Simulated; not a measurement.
# C(110) slab, H on the bottom face, stepped (201 atoms): cost and accuracy of settings, part 2 of 3

Aim: see how far forces, energy and gap of C(110) slab, H on the bottom face, stepped (201 atoms) move when the settings change, and what each change costs. A setting counts as converged where the r.m.s. difference of forces stays under 1 % of the r.m.s. force.

Kohn-Sham DFT, PBE+D4, PAW (set soft_2), plane waves.

The cell: 177 C and 24 H. Beside vacuum, support functions can miss their usual error bounds without a warning. The main run has no spin polarisation. Sampling is at Γ alone, for a cell whose shortest periodic width is 10 Å.

So far. Step 3 (Isolated slab (cell lengthened by the program)): Forces differ from the reference by 17 meV/Å r.m.s., 1.3 % of their size; the energy by +3.0 meV/atom and the gap by -0.020 eV. It took 2.0 times the reference's time (shared host, so rough).

## 4. Cutoff 600 eV

The basis is enlarged, to see how much basis error the reference still holds. It goes from 420 to 600 eV.

input.yaml reads:

```yaml
crystal:
  lattice:
    - [10.089, 0.0, 0.0]
    - [0.0, 10.701, 0.0]
    - [0.0, 0.0, 19.71786]
  atoms:
    [... the 201 atom lines of step 2 ...]
kpoints:
  mp_grid: { grid: [1, 1, 1] }
hamiltonian:
  xc: pbe
  dispersion: d4
scf:
  occupations: { method: fermi_dirac, width: 0.025 }
output:
  forces: true
  populations: true
  dos:
    method: { smearing: { sigma: 0.08 } }
    de: 0.1
    projected:
      site_lists:
        C: [C]
        H: [H]
        hydrogen: [177, 178, 179, 180, 181, 182, 183, 184, 185, 186, 187, 188, 189, 190, 191, 192, 193, 194, 195, 196, 197, 198, 199, 200]
  eigenvalues: true
basis:
  ecutwfc: "600 eV"
```

The run is started by

```
dft run input.yaml --threads 4 --pin off --max-ram 8192MiB --backend cpu --events-out ev --progress --plain --runs-dir out
```

Numbers of over 12 decimals in the logs are rounded to 6 here.

The program printed:

```text
[...]
Crystal: 201 atoms, lattice volume = 2128.787 Å³
Basis set: ecut = 600 eV, 71105 PW (Γ), exchange–correlation on 162×180×320 points (8 copies of the dense FFT grid, shifted against one another)
Bands: 567, of which v1, the nominal top of the filled ones, is band 366 counted from 1 (365 counted from 0)
Symmetry: 1 space group operations
[...]
k-points: 1
[...]
SCF iter   1: F=—  HF=-44758.699305 eV  |F-HF|=—  |Δ(HF+E_count)|=         —  Δρ=1.41e-2  dr2=3.84e1  ethr=1.77e-3  ⟨swp⟩=7.0  Hψ=2919  notcnv=0  defer=162
[...]
SCF iter  17: F=—  HF=-44756.036285 eV  |F-HF|=—  |Δ(HF+E_count)|=   3.49e-8  Δρ=3.39e-6  dr2=2.64e-7  ethr=3.60e-10  ⟨swp⟩=2.0  Hψ=392  notcnv=0  defer=187
SCF iter  18: F=-44756.036285 eV  HF=-44756.036285 eV  |F-HF|=1.34e-8  |Δ(HF+E_count)|=   7.08e-8  Δρ=2.00e-6  dr2=9.03e-8  ethr=1.37e-11  ⟨swp⟩=34.0  Hψ=5239  notcnv=0
SCF 1 converged in 18 iterations: F = -44756.036285 eV  dr2 = 9.03e-8
[...]
SCF converged after 18 iterations
Free energy (F): -44756.036285 eV
[...]
Internal energy: -44756.035049 eV  (E = F + TS)
E sigma→0 (E₀):  -44756.035667 eV
Entropy (-TS):   -0.001236 eV (-0.006 meV/atom)
Fermi energy:    4.234881 eV
[...]
Σ components = -44756.036285   (vs F -44756.036285, Δ=0.00e0)
--- Forces (eV/Å), atoms counted from 1 ---
  atom   1  C      1.17408970    -3.58546061     0.90694619
  atom   2  C     -0.55694451     3.10647998     1.29383804
  atom   3  C      2.08648736    -0.74441343    -0.48383280
  atom   4  C     -0.01925867    -0.48780145    -0.78400624
[...]
atom 201  H      0.14331956    -0.47214733    -1.31275791
  max |Σ_I F_I| component: 3.07e-4 eV/Å
--- Band table (eV) ---
[...]
--- Löwdin populations: 201 sites ---
  site symbol       q [e]
     0      C      4.1328
     1      C      4.1287
     2      C      3.9799
[...]
200      H      0.8276
  spilling = 0.005072 (of n_electrons = 732.000000)
```

Elapsed: 2.1 min, on 4 threads of AMD EPYC 7R43, shared host; peak memory 4.9 GiB.

Forces differ from the reference by 2.2 meV/Å r.m.s., 0.17 % of their size, well within a tolerance of 1 %; the energy by -3.4 meV/atom.

## 5. Cutoff 300 eV

A lower cutoff means fewer plane waves; the question is what that does to the forces. It goes from 420 to 300 eV.

input.yaml: that of step 4 with these lines changed.

```diff
@@ -18,3 +18,3 @@
   dos:
-    method: { smearing: { sigma: 0.08 } }
+    method: { smearing: { sigma: 0.15 } }
     de: 0.1
@@ -27,2 +27,2 @@
 basis:
-  ecutwfc: "600 eV"
+  ecutwfc: "300 eV"
```

The program printed:

```text
Warning: basis.ecutwfc = 300 eV is below the records' recommended 420 eV, and the density's cutoff is lower with it unless basis.ecutrho_ratio is high enough to keep the records' density cutoff: compare with a run at a higher cutoff
[...]
Crystal: 201 atoms, lattice volume = 2128.787 Å³
Basis set: ecut = 300 eV, 25101 PW (Γ), exchange–correlation on 120×128×240 points (8 copies of the dense FFT grid, shifted against one another)
Bands: 567, of which v1, the nominal top of the filled ones, is band 366 counted from 1 (365 counted from 0)
Symmetry: 1 space group operations
[...]
k-points: 1
[...]
SCF iter   1: F=—  HF=-44738.064392 eV  |F-HF|=—  |Δ(HF+E_count)|=         —  Δρ=1.60e-2  dr2=3.88e1  ethr=1.77e-3  ⟨swp⟩=8.0  Hψ=3130  notcnv=0  defer=130
[...]
SCF iter  19: F=-44735.596618 eV  HF=-44735.596618 eV  |F-HF|=4.85e-9  |Δ(HF+E_count)|=   2.18e-8  Δρ=1.11e-6  dr2=2.96e-8  ethr=1.37e-11  ⟨swp⟩=33.0  Hψ=4909  notcnv=0
SCF 1 converged in 19 iterations: F = -44735.596618 eV  dr2 = 2.96e-8
[...]
SCF converged after 19 iterations
Free energy (F): -44735.596618 eV
[...]
Internal energy: -44735.595371 eV  (E = F + TS)
E sigma→0 (E₀):  -44735.595995 eV
Entropy (-TS):   -0.001248 eV (-0.006 meV/atom)
Fermi energy:    4.244506 eV
[...]
--- Forces (eV/Å), atoms counted from 1 ---
  atom   1  C      1.22383724    -3.68965248     0.97829820
  atom   2  C     -0.60537608     3.21927986     1.37620588
  atom   3  C      2.19698100    -0.77781106    -0.45609248
  atom   4  C      0.02335470    -0.49830504    -0.76138395
  atom   5  C     -0.21012560     1.08358216     1.03354950
  atom   6  C     -0.43841523    -1.20806813    -0.11897318
  atom   7  C      0.29805994    -0.45584316     1.58373037
  atom   8  C      0.96260863     1.25966158     0.02840222
  atom   9  C      0.14950706    -0.93151409     0.38116324
  atom  10  C     -0.64803719     1.11861665    -1.66726460
  atom  11  C      0.51207418    -0.99340479     0.71181239
  atom  12  C      1.19248040    -0.03488276     0.50005960
  atom  13  C     -0.02014996    -5.65425480    -0.76298211
  atom  14  C      0.22715860     3.15179128    -0.69325890
[...]
atom 200  H     -0.20306956    -0.06376779    -0.08866082
  atom 201  H      0.14303379    -0.53072366    -1.40072645
  max |Σ_I F_I| component: 1.63e-4 eV/Å
--- Band table (eV) ---
[...]
--- Löwdin populations: 201 sites ---
  site symbol       q [e]
     0      C      4.1334
     1      C      4.1293
     2      C      3.9797
[...]
200      H      0.8268
  spilling = 0.005114 (of n_electrons = 732.000000)
```

The job ended after 68 s (4 threads; peak memory 2.1 GiB; 4.2 min of CPU time).

The program notes that the cutoff lies under the one recommended for these potentials.

Forces differ from the reference by 54 meV/Å r.m.s., 4.1 % of their size, over a tolerance of 1 %; the energy by +98 meV/atom. The setting is coarser than the default on purpose.

## 6. Support functions medium

The cell is solved in localised support functions.

This step: Kohn-Sham DFT, PBE+D4, PAW (set soft_2), localised support functions (medium).

input.yaml: that of step 5 with these lines changed.

```diff
@@ -14,2 +14,5 @@
   occupations: { method: fermi_dirac, width: 0.025 }
+  eigensolver: { kind: { support_functions: { accuracy: medium } } }
+  mixing: { beta: 0.4 }
+  max_iter: 150
 output:
@@ -26,3 +29 @@
   eigenvalues: true
-basis:
-  ecutwfc: "300 eV"
```

The program printed:

```text
Warning: scf.eigensolver.kind.support_functions: disabling space-group detection — the functions' gradient is summed over unrotated k-points, so no spatial operation reduces the k-mesh or symmetrises the density; time reversal is kept, so that k and −k are solved as one point where they differ and the mesh holds both, and exact exchange and, on two spinor components, a DFT+U term hold to it where the run has them: [...]
settings of this run that can trade accuracy for cost: scf.eigensolver.kind.support_functions [...]
[...]
Crystal: 201 atoms, lattice volume = 2128.787 Å³
Basis set: ecut = 420 eV, 41567 PW (Γ), exchange–correlation on 144×144×270 points (8 copies of the dense FFT grid, shifted against one another)
Bands: 440, of which v1, the nominal top of the filled ones, is band 366 counted from 1 (365 counted from 0)
Symmetry: 1 space group operations
k-points: 1
[...]
SCF iter   1: F=—  HF=-44773.742705 eV  |F-HF|=—  |Δ(HF+E_count)|=         —  Δρ=8.75e-2  dr2=1.32e2  ethr=1.00e-1
[...]
SCF iter  17: F=—  HF=-44756.110555 eV  |F-HF|=—  |Δ(HF+E_count)|=   1.34e-3  Δρ=1.66e-5  dr2=9.63e-6  ethr=4.11e-9  κ⁻¹=3.1e-4(r=7)
SCF iter  18: F=-44756.111210 eV  HF=-44756.111211 eV  |F-HF|=1.21e-6  |Δ(HF+E_count)|=   6.56e-4  Δρ=9.76e-6  dr2=3.97e-6  ethr=1.32e-9
SCF 1 converged in 18 iterations: F = -44756.125964 eV  dr2 = 3.97e-6
[...]
output.dos: on the support functions the solved levels are converged up to 5.695 eV from the Fermi level, so that the curves end at 4.884 eV, below the run's highest bands: a larger scf.n_extra_bands or scf.max_iter (beside forces or a stress its default or more) can extend them
SCF converged after 18 iterations
Stability not checked: this state was not tested for a lower state beside it, because the mixer in use, unlike msr1, does not test its closes by its own steps (another_mixer; see scf.mixing.algorithm and scf.lower_state_search)
Free energy (F): -44756.125964 eV
[...]
Internal energy: -44756.124732 eV  (E = F + TS)
E sigma→0 (E₀):  -44756.125348 eV
Entropy (-TS):   -0.001231 eV (-0.006 meV/atom)
Fermi energy:    4.234757 eV
[...]
Σ components = -44756.125964   (vs F -44756.125964, Δ=0.00e0)
--- Forces (eV/Å), atoms counted from 1 ---
  atom   1  C      1.17370244    -3.58381259     0.90710285
  atom   2  C     -0.55682432     3.10490687     1.29358750
  atom   3  C      2.08577003    -0.74390089    -0.48416708
  atom   4  C     -0.01942256    -0.48745922    -0.78434498
[...]
atom 201  H      0.14330447    -0.47109158    -1.31123003
  max |Σ_I F_I| component: 1.38e-2 eV/Å
--- Band table (eV) ---
[...]
--- Löwdin populations: 201 sites ---
  site symbol       q [e]
     0      C      4.1328
     1      C      4.1287
     2      C      3.9799
[...]
200      H      0.8276
  spilling = 0.005072 (of n_electrons = 732.000000)
[...]
```

The job ended after 4.2 min (4 threads; peak memory 4.4 GiB; 16 min of CPU time).

The program notes that the band table was not solved further than the SCF left it and it switched symmetry off.

Keys that differ from the reference: support_functions.accuracy = "medium", scf.max_iter = 150 and scf.mixing.beta = 0.4.

Forces differ from the reference by 2.6 meV/Å r.m.s., 0.20 % of their size, well within a tolerance of 1 %; the energy by -3.9 meV/atom. It took 4.2 min and 18 cycles; the reference's time can't be set against it, since the two runs asked for unlike analyses.

## 7. Functional r2SCAN+D4 (500 eV)

The meta-GGA r2SCAN uses the kinetic energy density as well as the density and its gradient. Besides, the parameters of the dispersion term change with the functional and the cutoff goes from 420 to 500 eV.

This step: Kohn-Sham DFT, r2SCAN+D4, PAW (set soft_2), plane waves.

input.yaml, the sections that differ from step 6:

```yaml
hamiltonian:
  xc: r2scan
  dispersion: d4
scf:
  occupations: { method: fermi_dirac, width: 0.025 }
output:
  forces: true
  populations: true
  dos:
    method: { smearing: { sigma: 0.08 } }
    de: 0.1
    projected:
      site_lists:
        C: [C]
        H: [H]
        hydrogen: [177, 178, 179, 180, 181, 182, 183, 184, 185, 186, 187, 188, 189, 190, 191, 192, 193, 194, 195, 196, 197, 198, 199, 200]
  eigenvalues: true
# crystal, kpoints: as in step 6
```

The program printed:

```text
[...]
Crystal: 201 atoms, lattice volume = 2128.787 Å³
Basis set: ecut = 500 eV, 54057 PW (Γ), exchange–correlation on 300×320×576 points (64 copies of the dense FFT grid, shifted against one another)
Bands: 567, of which v1, the nominal top of the filled ones, is band 366 counted from 1 (365 counted from 0)
Symmetry: 1 space group operations
[...]
k-points: 1
[...]
SCF iter   1: F=—  HF=-44863.899489 eV  |F-HF|=—  |Δ(HF+E_count)|=         —  Δρ=1.47e-2  dr2=3.71e1  dr2_τ=3.04e1  ethr=1.77e-3  ⟨swp⟩=8.0  Hψ=3163  notcnv=0  defer=137
[...]
SCF iter  17: F=—  HF=-44865.192808 eV  |F-HF|=—  |Δ(HF+E_count)|=   3.95e-7  Δρ=3.36e-6  dr2=3.43e-7  dr2_τ=2.00e-8  ethr=1.04e-10  ⟨swp⟩=3.0  Hψ=443  notcnv=0  defer=192
SCF iter  18: F=-44865.192808 eV  HF=-44865.192808 eV  |F-HF|=1.95e-8  |Δ(HF+E_count)|=   1.61e-7  Δρ=1.69e-6  dr2=6.54e-8  dr2_τ=3.92e-9  ethr=1.37e-11  ⟨swp⟩=25.0  Hψ=5411  notcnv=0
SCF 1 converged in 18 iterations: F = -44865.192808 eV  dr2 = 6.54e-8
[...]
SCF converged after 18 iterations
Free energy (F): -44865.192808 eV
[...]
Internal energy: -44865.192536 eV  (E = F + TS)
E sigma→0 (E₀):  -44865.192672 eV
Entropy (-TS):   -0.000272 eV (-0.001 meV/atom)
Fermi energy:    4.155459 eV
[...]
Σ components = -44865.192808   (vs F -44865.192808, Δ=0.00e0)
--- Forces (eV/Å), atoms counted from 1 ---
  atom   1  C      1.21413956    -3.59479074     0.74582166
  atom   2  C     -0.55711487     3.09543749     1.17740471
  atom   3  C      2.14217816    -0.77172816    -0.53957817
  atom   4  C     -0.05054508    -0.49797950    -0.84966249
[...]
atom 201  H      0.15645785    -0.31190136    -1.12844332
  max |Σ_I F_I| component: 2.95e-4 eV/Å
--- Band table (eV) ---
[...]
--- Löwdin populations: 201 sites ---
  site symbol       q [e]
     0      C      4.1296
     1      C      4.1254
     2      C      3.9782
[...]
200      H      0.8291
  spilling = 0.005373 (of n_electrons = 732.000000)
```

Elapsed: 2.1 min, on 4 threads; peak memory 6.1 GiB; 8.2 min of CPU time.

Forces differ from the reference by 90 meV/Å r.m.s., 7.0 % of their size; the gap by +0.083 eV.

## 8. Functional r2SCAN+D4 (500 eV)

The meta-GGA r2SCAN uses the kinetic energy density as well as the density and its gradient. Besides, the parameters of the dispersion term change with the functional and the cutoff goes from 420 to 500 eV.

input.yaml: that of step 7 with these lines changed.

```diff
@@ -18,3 +18,3 @@
   dos:
-    method: { smearing: { sigma: 0.08 } }
+    method: { smearing: { sigma: 0.15 } }
     de: 0.1
```

The program printed:

```text
[...]
Crystal: 201 atoms, lattice volume = 2128.787 Å³
Basis set: ecut = 500 eV, 54057 PW (Γ), exchange–correlation on 300×320×576 points (64 copies of the dense FFT grid, shifted against one another)
Bands: 567, of which v1, the nominal top of the filled ones, is band 366 counted from 1 (365 counted from 0)
Symmetry: 1 space group operations
[...]
k-points: 1
[...]
SCF iter   1: F=—  HF=-44863.899489 eV  |F-HF|=—  |Δ(HF+E_count)|=         —  Δρ=1.47e-2  dr2=3.71e1  dr2_τ=3.04e1  ethr=1.77e-3  ⟨swp⟩=8.0  Hψ=3163  notcnv=0  defer=137
[...]
SCF iter  17: F=—  HF=-44865.192808 eV  |F-HF|=—  |Δ(HF+E_count)|=   3.95e-7  Δρ=3.36e-6  dr2=3.43e-7  dr2_τ=2.00e-8  ethr=1.04e-10  ⟨swp⟩=3.0  Hψ=443  notcnv=0  defer=192
SCF iter  18: F=-44865.192808 eV  HF=-44865.192808 eV  |F-HF|=1.95e-8  |Δ(HF+E_count)|=   1.61e-7  Δρ=1.69e-6  dr2=6.54e-8  dr2_τ=3.92e-9  ethr=1.37e-11  ⟨swp⟩=25.0  Hψ=5411  notcnv=0
SCF 1 converged in 18 iterations: F = -44865.192808 eV  dr2 = 6.54e-8
[...]
SCF converged after 18 iterations
Free energy (F): -44865.192808 eV
[...]
Internal energy: -44865.192536 eV  (E = F + TS)
E sigma→0 (E₀):  -44865.192672 eV
Entropy (-TS):   -0.000272 eV (-0.001 meV/atom)
Fermi energy:    4.155459 eV
[...]
Σ components = -44865.192808   (vs F -44865.192808, Δ=0.00e0)
--- Forces (eV/Å), atoms counted from 1 ---
  atom   1  C      1.21413956    -3.59479074     0.74582166
  atom   2  C     -0.55711487     3.09543749     1.17740471
  atom   3  C      2.14217816    -0.77172816    -0.53957817
  atom   4  C     -0.05054508    -0.49797950    -0.84966249
[...]
atom 201  H      0.15645785    -0.31190136    -1.12844332
  max |Σ_I F_I| component: 2.95e-4 eV/Å
--- Band table (eV) ---
[...]
--- Löwdin populations: 201 sites ---
  site symbol       q [e]
     0      C      4.1296
     1      C      4.1254
     2      C      3.9782
[...]
200      H      0.8291
  spilling = 0.005373 (of n_electrons = 732.000000)
```

Run time: 2.6 min. Hardware: 4 threads; peak memory 6.1 GiB; 10 min of CPU time.

Forces differ from the reference by 90 meV/Å r.m.s., 7.0 % of their size; the gap by +0.083 eV. It took 2.6 min and 18 cycles; the reference's time can't be set against it, since the two runs asked for unlike analyses.

## 9. Functional RPBE+D4

This functional strengthens the gradient correction of exchange, which tends to weaken binding against PBE. Besides, the parameters of the dispersion term change with the functional.

This step: Kohn-Sham DFT, RPBE+D4, PAW (set soft_2), plane waves.

input.yaml: that of step 8 with these lines changed.

```diff
@@ -10,3 +10,3 @@
 hamiltonian:
-  xc: r2scan
+  xc: rpbe
   dispersion: d4
@@ -18,3 +18,3 @@
   dos:
-    method: { smearing: { sigma: 0.15 } }
+    method: { smearing: { sigma: 0.08 } }
     de: 0.1
```

The program printed:

```text
[...]
Crystal: 201 atoms, lattice volume = 2128.787 Å³
Basis set: ecut = 420 eV, 41567 PW (Γ), exchange–correlation on 144×144×270 points (8 copies of the dense FFT grid, shifted against one another)
Bands: 567, of which v1, the nominal top of the filled ones, is band 366 counted from 1 (365 counted from 0)
Symmetry: 1 space group operations
[...]
k-points: 1
[...]
SCF iter   1: F=—  HF=-45036.334983 eV  |F-HF|=—  |Δ(HF+E_count)|=         —  Δρ=1.47e-2  dr2=3.94e1  ethr=1.77e-3  ⟨swp⟩=7.0  Hψ=2913  notcnv=0  defer=165
[...]
SCF iter  17: F=—  HF=-45033.549030 eV  |F-HF|=—  |Δ(HF+E_count)|=   1.05e-7  Δρ=3.37e-6  dr2=3.06e-7  ethr=2.86e-10  ⟨swp⟩=2.0  Hψ=402  notcnv=0  defer=188
SCF iter  18: F=-45033.549030 eV  HF=-45033.549030 eV  |F-HF|=1.46e-9  |Δ(HF+E_count)|=   9.09e-8  Δρ=1.85e-6  dr2=8.51e-8  ethr=1.37e-11  ⟨swp⟩=33.0  Hψ=5094  notcnv=0
SCF 1 converged in 18 iterations: F = -45033.549030 eV  dr2 = 8.51e-8
[...]
SCF converged after 18 iterations
Free energy (F): -45033.549030 eV
[...]
Internal energy: -45033.548036 eV  (E = F + TS)
E sigma→0 (E₀):  -45033.548533 eV
Entropy (-TS):   -0.000994 eV (-0.005 meV/atom)
Fermi energy:    4.341331 eV
[...]
Σ components = -45033.549030   (vs F -45033.549030, Δ=0.00e0)
--- Forces (eV/Å), atoms counted from 1 ---
  atom   1  C      1.18823436    -3.51981786     0.88931779
  atom   2  C     -0.56402708     3.03827030     1.27999481
  atom   3  C      2.10982132    -0.75454095    -0.44351778
  atom   4  C     -0.00623914    -0.48769520    -0.74411103
[...]
atom 201  H      0.14575078    -0.44756832    -1.26590799
  max |Σ_I F_I| component: 2.66e-4 eV/Å
--- Band table (eV) ---
[...]
--- Löwdin populations: 201 sites ---
  site symbol       q [e]
     0      C      4.1292
     1      C      4.1250
     2      C      3.9797
[...]
200      H      0.8292
  spilling = 0.005181 (of n_electrons = 732.000000)
```

It took 76 s on 4 threads; peak memory 3.1 GiB; 4.9 min of CPU time.

Forces differ from the reference by 35 meV/Å r.m.s., 2.7 % of their size; the gap by +0.013 eV.

(Continued in part 3 of 3.)

[Logs are printed without paths, hosts, clocks, repeated set-up lines and the standing remarks that a program may print on its own settings, such as how far it seeks lower states.]

[Hosts, paths, dates, database ids (printed as entryN), source tags and the programs' standing remarks are cut or masked in the printed files.]
